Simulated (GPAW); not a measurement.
# free-standing square Fe monolayer, spacing 2.52 A: parallel, opposed and spinless runs

Does free-standing square Fe monolayer, spacing 2.52 A prefer parallel or opposed moments, or none?

Method: LDA; plane waves with GPAW's PAW setups, scalar-relativistic, in GPAW 26.7.0.

Most raw output is cut from this account.

## Step 1: The starting structure

The cell holds 1 atom: 1 Fe. Cell: a = 2.520 Å, b = 2.520 Å, c = 14.000 Å, α = 90.0°, β = 90.0°, γ = 90.0°. model lattice. Vacuum lies along c.

## Step 2: Run 1 (ferro +)

Parallel moments need no larger cell; this start tests for a ferromagnetic state only.

order1.py reads:

```python
import json
import numpy as np
from ase import Atoms
from ase.parallel import paropen, parprint
from gpaw import GPAW

atoms = Atoms(['Fe'],
    cell=[[2.52, 0.0, 0.0],
         [0.0, 2.52, 0.0],
         [0.0, 0.0, 14.0]],
    scaled_positions=[[0.0, 0.0, 0.5]],
    pbc=True,
    magmoms=[2.8])
atoms.calc = GPAW(mode={'name': 'pw', 'ecut': 550},
    xc='LDA',
    kpts={'size': (10, 10, 1), 'gamma': True},
    occupations={'name': 'fermi-dirac', 'width': 0.05},
    convergence={'density': 1e-05, 'energy': 1e-05},
    maxiter=200,
    symmetry={'tolerance': 1e-4},
    txt='order1.txt')
e = atoms.get_potential_energy(force_consistent=True)
res = {'free_energy': e, 'energy_sigma0': atoms.get_potential_energy(), 'fermi_energy': atoms.calc.get_fermi_level()}
res['moments'] = atoms.get_magnetic_moments().tolist()
res['total'] = atoms.get_magnetic_moment()
parprint('site moments (muB):', np.round(res['moments'], 3))
parprint(f"total moment: {res['total']:.3f} muB")
parprint(f'free energy: {e:.6f} eV')
atoms.calc.write('order1.gpw')
with paropen('results.json', 'w') as f:
    json.dump(res, f)
```

On the command line:

```bash
$ OMP_NUM_THREADS=1 mpirun -n 2 gpaw python order1.py > order1.log
```

Elapsed: 11 s, on 2 MPI ranks of Intel Xeon 6975P-C (Granite Rapids), shared host; peak memory 0.4 GiB.

Read from the output:

```
magnetization  : 3.077 μB
final state    : ferromagnetic
largest moment : 2.877 μB
```

After 19 cycles the largest moment stands at 2.88 μB.

## Step 3: Run 2 (antiferro q=(0,1/2,0) +-)

Reversing part of the moments tests the sign of the couplings between them.

The cell is doubled to 2 atoms to hold this order. Its mesh is chosen so that both cells sample the same points.

order2.py is the script of step 2 with these lines changed:

```diff
@@ -6,12 +6,13 @@
 
-atoms = Atoms(['Fe'],
+atoms = Atoms(['Fe', 'Fe'],
     cell=[[2.52, 0.0, 0.0],
-         [0.0, 2.52, 0.0],
+         [0.0, 5.04, 0.0],
          [0.0, 0.0, 14.0]],
-    scaled_positions=[[0.0, 0.0, 0.5]],
+    scaled_positions=[[0.0, 0.0, 0.5],
+         [0.0, 0.5, 0.5]],
     pbc=True,
-    magmoms=[2.8])
+    magmoms=[2.8, -2.8])
 atoms.calc = GPAW(mode={'name': 'pw', 'ecut': 550},
     xc='LDA',
-    kpts={'size': (10, 10, 1), 'gamma': True},
+    kpts={'size': (10, 5, 1), 'gamma': True},
     occupations={'name': 'fermi-dirac', 'width': 0.05},
@@ -20,3 +21,3 @@
     symmetry={'tolerance': 1e-4},
-    txt='order1.txt')
+    txt='order2.txt')
 e = atoms.get_potential_energy(force_consistent=True)
@@ -28,3 +29,3 @@
 parprint(f'free energy: {e:.6f} eV')
-atoms.calc.write('order1.gpw')
+atoms.calc.write('order2.gpw')
 with paropen('results.json', 'w') as f:
```

On the command line:

```bash
$ OMP_NUM_THREADS=1 mpirun -n 2 gpaw python order2.py > order2.log
```

Wall time 29 s (2 MPI ranks); peak memory 0.51 GiB; 57 s of CPU time.

Read from the output:

```
magnetization  : 0 μB
final state    : antiferromagnetic
largest moment : 2.673 μB
```

It lies 183 meV a seeded atom over the first start, and its largest moment is 2.67 μB against 2.88 μB.

## Step 4: Start 3: antiferro q=(1/2,1/2,0) +-

The cell is doubled to 2 atoms to hold this order. Its mesh is chosen so that both cells sample the same points.

order3.py is the script of step 3 with these lines changed:

```diff
@@ -7,7 +7,7 @@
 atoms = Atoms(['Fe', 'Fe'],
-    cell=[[2.52, 0.0, 0.0],
-         [0.0, 5.04, 0.0],
+    cell=[[5.04, 0.0, 0.0],
+         [2.52, 2.52, 0.0],
          [0.0, 0.0, 14.0]],
     scaled_positions=[[0.0, 0.0, 0.5],
-         [0.0, 0.5, 0.5]],
+         [0.5, 0.0, 0.5]],
     pbc=True,
@@ -16,3 +16,3 @@
     xc='LDA',
-    kpts={'size': (10, 5, 1), 'gamma': True},
+    kpts={'size': (5, 10, 1), 'gamma': True},
     occupations={'name': 'fermi-dirac', 'width': 0.05},
@@ -21,3 +21,3 @@
     symmetry={'tolerance': 1e-4},
-    txt='order2.txt')
+    txt='order3.txt')
 e = atoms.get_potential_energy(force_consistent=True)
@@ -29,3 +29,3 @@
 parprint(f'free energy: {e:.6f} eV')
-atoms.calc.write('order2.gpw')
+atoms.calc.write('order3.gpw')
 with paropen('results.json', 'w') as f:
```

On the command line:

```bash
$ OMP_NUM_THREADS=1 mpirun -n 2 gpaw python order3.py > order3.log
```

The job ended after 58 s (2 MPI ranks; peak memory 0.6 GiB; 1.9 min of CPU time).

Spin moment in the augmentation sphere by atom:

| atom | spin moment in the augmentation sphere (μB) |
| --- | --- |
| Fe1 | 2.63 |
| Fe2 | -2.63 |

This step gave:

```
magnetization : 0 μB
final state   : antiferromagnetic
```

It lies 336 meV a seeded atom over the first start, and its largest moment is 2.63 μB against 2.88 μB.

## Step 5: Run 4 (no spin polarisation)

A run without seeds gives the energy of the state without moments.

nospin.py reads:

```python
import json
import numpy as np
from ase import Atoms
from ase.parallel import paropen, parprint
from gpaw import GPAW

atoms = Atoms(['Fe'],
    cell=[[2.52, 0.0, 0.0],
         [0.0, 2.52, 0.0],
         [0.0, 0.0, 14.0]],
    scaled_positions=[[0.0, 0.0, 0.5]],
    pbc=True)
atoms.calc = GPAW(mode={'name': 'pw', 'ecut': 550},
    xc='LDA',
    kpts={'size': (10, 10, 1), 'gamma': True},
    occupations={'name': 'fermi-dirac', 'width': 0.05},
    convergence={'density': 1e-05, 'energy': 1e-05},
    maxiter=200,
    symmetry={'tolerance': 1e-4},
    txt='nospin.txt')
e = atoms.get_potential_energy(force_consistent=True)
res = {'free_energy': e, 'energy_sigma0': atoms.get_potential_energy(), 'fermi_energy': atoms.calc.get_fermi_level()}
parprint(f'free energy: {e:.6f} eV')
atoms.calc.write('nospin.gpw')
with paropen('results.json', 'w') as f:
    json.dump(res, f)
```

On the command line:

```bash
$ OMP_NUM_THREADS=1 mpirun -n 2 gpaw python nospin.py > nospin.log
```

It took 7.5 s on 2 MPI ranks; peak memory 0.36 GiB; 14 s of CPU time.

Read from the output:

* final state: non-magnetic (no spin polarisation)

It lies 864 meV a seeded atom over the first start.

## Step 6: The states side by side

These are free energies at a smearing of 0.05 eV, so its entropy term is in the differences. They are divided by the number of seeded atoms, so that cells of unlike size compare. Wavevectors q in the names are fractions of the reciprocal vectors of the first run's cell.

Orders:

```
                     start        final state  typed order kept  energy over the lowest (meV a seeded atom)  largest site moment (μB)  net moment (μB a primitive cell)  mesh matched  CPU time (s)
                   ferro +      ferromagnetic               yes                                           0                     2.877                             3.077           yes         21.56
  antiferro q=(0,1/2,0) +-  antiferromagnetic               yes                                       183.2                     2.673                                 0           yes         57.26
antiferro q=(1/2,1/2,0) +-  antiferromagnetic               yes                                       335.8                     2.628                                 0           yes         114.6
      no spin polarisation       non-magnetic                 -                                       864.3                         0                                 0           yes          14.5
```

## Step 7: Outcome

```yaml
lowest_state_found: ferromagnetic (typed ferro +)
largest_site_moment: 2.88 μB
next_state: antiferromagnetic, 183 meV a seeded atom higher
energy_gained_by_spin_polarisation: 864 meV a seeded atom
```

**Reading.** The lowest state found is ferromagnetic, reached from the start ferro +, with moments up to 2.88 μB. The next state costs 183 meV a seeded atom. This is the lowest of 4 finished starts, no proof of the ground state.

[Logs and program files are shortened in this print: banners, set-up blocks, solver, clock and traceback lines can be left out without a mark of their own.]

[Logs are printed without paths, hosts, clocks, repeated set-up lines and the standing remarks that a program may print on its own settings, such as how far it seeks lower states.]

[Hosts, paths, dates, database ids (printed as entryN), source tags and the programs' standing remarks are cut or masked in the printed files.]

[Where a cell is said to come from a database of computed structures, the database is the Materials Project.]
